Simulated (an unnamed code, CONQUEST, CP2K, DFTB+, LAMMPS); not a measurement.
# DFTB+ on K+ triflate in ethylene carbonate and vinylene carbonate and ethyl methyl carbonate at 300 K (117 atoms): settings against a plane-wave reference, part 2 of 2

Wanted: DFTB+ inputs and outputs for K+ triflate in ethylene carbonate and vinylene carbonate and ethyl methyl carbonate at 300 K (117 atoms), checked against a plane-wave reference.

Program: DFTB+ 25.1; the method stands at each step. Banners, paths, timers and routine set-up lines are dropped from the logs unmarked, and long logs keep their key lines alone; longer cuts are marked.

So far. Step 2 (GFN2-xTB): Forces lie 37 % from the reference's.

## Step 3: DFTB 3ob-3-1

Method: third-order SCC-DFTB tight binding, 3ob-3-1 parameters, diagonalisation.

The folder slako/ holds the set 3ob-3-1.

dftb_in.hsd reads:

```
Geometry = GenFormat {
  <<< geo.gen
}
Driver = {}
Hamiltonian = DFTB {
  Scc = Yes
  SlaterKosterFiles = Type2FileNames {
    Prefix = "slako/"
    Separator = "-"
    Suffix = ".skf"
  }
  MaxAngularMomentum {
    C = "p"
    O = "p"
    H = "s"
    S = "d"
    F = "p"
    K = "p"
  }
  ThirdOrderFull = Yes
  HCorrection = Damping { Exponent = 4.0 }
  HubbardDerivs {
    C = -0.1492
    O = -0.1575
    H = -0.1857
    S = -0.11
    F = -0.1623
    K = -0.0339
  }
  SccTolerance = 1e-06
  MaxSccIterations = 300
  Mixer = Broyden { MixingParameter = 0.2 }
  Filling = Fermi { Temperature [K] = 580 }
  KPointsAndWeights = { 0.0 0.0 0.0 1.0 }
}
Analysis {
  PrintForces = Yes
  MullikenAnalysis = Yes
}
ParserOptions { ParserVersion = 14 }
```

geo.gen reads:

```
117 F
C O H S F K
[... 121 atom lines left out: the same atoms as in the first run ...]
```

Launch:

```console
$ OMP_NUM_THREADS=1 dftb+ > output.txt
```

The program printed:

```text
Reading input file 'dftb_in.hsd'
Parser version: 14
--------------------------------------------------------------------------------
Reading SK-files:
./slako/C-C.skf
./slako/C-O.skf
./slako/C-H.skf
./slako/C-S.skf
./slako/C-F.skf
./slako/C-K.skf
./slako/O-O.skf
./slako/O-H.skf
./slako/O-S.skf
./slako/O-F.skf
./slako/O-K.skf
./slako/H-H.skf
./slako/H-S.skf
./slako/H-F.skf
./slako/H-K.skf
[... lines left out ...]
WARNING!
[... lines left out ...]
Force type                   original
--------------------------------------------------------------------------------
***  Geometry step: 0
 iSCC Total electronic   Diff electronic      SCC error
    1   -0.21374732E+03    0.00000000E+00    0.16848296E+01
    2   -0.21393232E+03   -0.21374732E+03    0.11831820E+01
    3   -0.21411512E+03   -0.18500656E+00    0.20222186E+00
[...]
14   -0.21412723E+03   -0.13130830E-10    0.13960378E-05
>> Charges saved for restart in charges.bin
   15   -0.21412723E+03   -0.40643044E-11    0.21814101E-06
Total Energy:                     -211.3052077332 H        -5749.9073 eV
Extrapolated to 0K:               -211.3052077332 H        -5749.9073 eV
Total Mermin free energy:         -211.3052077332 H        -5749.9073 eV
Force related energy:             -211.3052077332 H        -5749.9073 eV
Volume:                              0.994131E+04 au^3   0.147315E+04 A^3
Pressure:                            0.100064E-03 au     0.294398E+10 Pa
```

detailed.out:

```text
Fermi distribution function
Calculation with static geometry
********************************************************************************
 iSCC Total electronic   Diff electronic      SCC error
   15   -0.21412723E+03   -0.40643044E-11    0.21814101E-06
********************************************************************************
 Total charge:    -0.00000000
 Atomic gross charges (e)
[... lines left out ...]
Fermi level:                        -0.1340928403 H           -3.6489 eV
[... lines left out ...]
Band free energy (E-TS):          -207.2435932139 H        -5639.3851 eV
[... lines left out ...]
Total energy:                     -211.3052077332 H        -5749.9073 eV
[... lines left out ...]
Total Mermin free energy:         -211.3052077332 H        -5749.9073 eV
[... lines left out ...]
SCC converged
Total Forces
[... lines left out ...]
    2     -0.026656506052      0.047564160741     -0.044683729255
[...]
116      0.002447306572     -0.002539824967      0.002285195679
  117      0.003506540677     -0.006682202079     -0.004212347058
Total stress tensor
      0.000098214065     -0.000004742770      0.000010063417
     -0.000004742771      0.000149668039      0.000027946302
      0.000010063416      0.000027946301      0.000052309532
Total lattice derivs
     -0.045408383417      0.002192776834     -0.004652729817
      0.002192777067     -0.069197662496     -0.012920719734
     -0.004652729398     -0.012920719266     -0.024184838426
Maximal derivative component:        0.123104E+00 au
Volume:                              0.994131E+04 au^3
Pressure:                            0.100064E-03 au     0.294398E+10 Pa
Warning: dipole moment is not defined absolutely!
Dipole moment:   32.31864610   14.05935266   10.82032625 au
Dipole moment:   82.14581125   35.73531287   27.50252826 Debye
```

Against the reference:

```
r.m.s. force component                           : 1.277 eV/Å
r.m.s. difference of force components            : 502.4 meV/Å
longest difference of force vectors              : 2822 meV/Å
force difference over r.m.s. force               : 40.69 %
slope of forces against the reference's          : 0.9518
correlation of force components                  : 0.9205
gap (highest filled to lowest empty level) : 4.842 eV
gap difference                                   : 1.018 eV
pressure                                         : 2.944 GPa
pressure difference                              : 0.4084 GPa
```

Against the first run (37 %), the force difference from the reference is 41 % (15 SCF steps against 28).

## Step 4: IPEA1-xTB

Method: IPEA1-xTB tight binding, diagonalisation.

dftb_in.hsd reads:

```
Geometry = GenFormat {
  <<< geo.gen
}
Driver = {}
Hamiltonian = xTB {
  Method = "IPEA1-xTB"
  SccTolerance = 1e-06
  MaxSccIterations = 300
  Mixer = Broyden { MixingParameter = 0.2 }
  Filling = Fermi { Temperature [K] = 580 }
  KPointsAndWeights = { 0.0 0.0 0.0 1.0 }
}
Analysis {
  PrintForces = Yes
  MullikenAnalysis = Yes
}
ParserOptions { ParserVersion = 14 }
```

geo.gen is that of step 3.

Launch:

```console
$ OMP_NUM_THREADS=1 dftb+ > output.txt
```

The program printed:

```text
Reading input file 'dftb_in.hsd'
Parser version: 14
--------------------------------------------------------------------------------
Processed input in HSD format written to 'dftb_pin.hsd'
Starting initialization...
--------------------------------------------------------------------------------
WARNING!
-> Dipole printed for extended system : value printed is not well defined
[... lines left out ...]
Initial charges:             Set automatically (system chrg:   0.000E+00)
Included shells:             C:  s, p, s2
                             O:  s, p, s2
                             H:  s, s2
                             S:  s, p, d
                             F:  s, p, s2
                             K:  s, p
K-points and weights:           1:  0.000000  0.000000  0.000000     1.000000
K-points in absolute space:     1:  0.000000  0.000000  0.000000
Extra options:
                             Mulliken analysis
                             Force calculation
Force type                   original
--------------------------------------------------------------------------------
***  Geometry step: 0
 iSCC Total electronic   Diff electronic      SCC error
ERROR!
-> Failure in LAPACK routine dpotrf, unable to complete Cholesky factorization of B, info: 692
Note: The following floating-point exceptions are signalling: IEEE_INVALID_FLAG IEEE_DIVIDE_BY_ZERO IEEE_UNDERFLOW_FLAG
ERROR STOP
```

The run ended with an error. Reason given: overlap matrix not positive definite.

## Step 5: Side by side

Differences are against the plane-wave reference, forces as r.m.s. over components; share is that over the reference's r.m.s. force, slope the least-squares factor from reference forces to these. Total energies of different programs have different zeros and aren't compared.

```tsv
run	Δ force, r.m.s. (meV/Å)	share (%)	slope	Δ pressure (GPa)	Δ gap (eV)
reference	-	-	-	-	-
DFTB+ GFN2-xTB	455	36.8	0.943	-3.96	-0.0241
DFTB+ DFTB 3ob-3-1	502	40.7	0.952	0.408	1.02
```

Mean charges by element (e), by run and scheme:

```tsv
run	scheme	C	O	H	S	F	K
reference	Löwdin	+0.16	-0.39	+0.21	+2.33	-0.23	+0.83
DFTB+ GFN2-xTB	Mulliken	+0.17	-0.36	+0.08	+1.35	-0.20	+0.73
DFTB+ DFTB 3ob-3-1	Mulliken	+0.30	-0.44	+0.09	+1.08	-0.32	+0.51
```

The reference's Löwdin charges lack the electrons that the projection spills, 0.051 e an atom on average.

## Step 6: Summary of results

```
nearest in forces : DFTB+ GFN2-xTB, 37 %
```

What this shows: Tight binding differs by 37 % (DFTB+ GFN2-xTB) to 41 % (DFTB+ DFTB 3ob-3-1); it is another model, with fitted parameters of its own, and the xTB methods hold dispersion. Of the electronic-structure runs, DFTB+ GFN2-xTB comes nearest, at 37 %; its pressure misses by -4.0 GPa. Charges hang on model, scheme and program or settings: among these rows the mean for S runs from +1.08 to +2.33 e. Periodic xTB results under one method name differ between programs and library versions (DFTB+ here holds tblite 0.3). The network of contacts between molecules at the start is that of the classical potential that made the cell, and needn't be the one that DFT or experiment would give. The reference's PBE has no dispersion term, which matters for the binding between molecules or layers. The density was typed from a rule of thumb and may lie off the real one at this temperature. The electronic-structure runs sample only Γ, in a cell whose shortest periodic width is 11 Å.

[Also dropped from logs without a mark: logging warnings of Python, and SIESTA's first energy breakdown and zero terms.]

[Logs are printed without paths, hosts, clocks, repeated set-up lines and the standing remarks that a program may print on its own settings, such as how far it seeks lower states.]

[Hosts, paths, dates, database ids (printed as entryN), source tags and the programs' standing remarks are cut or masked in the printed files.]
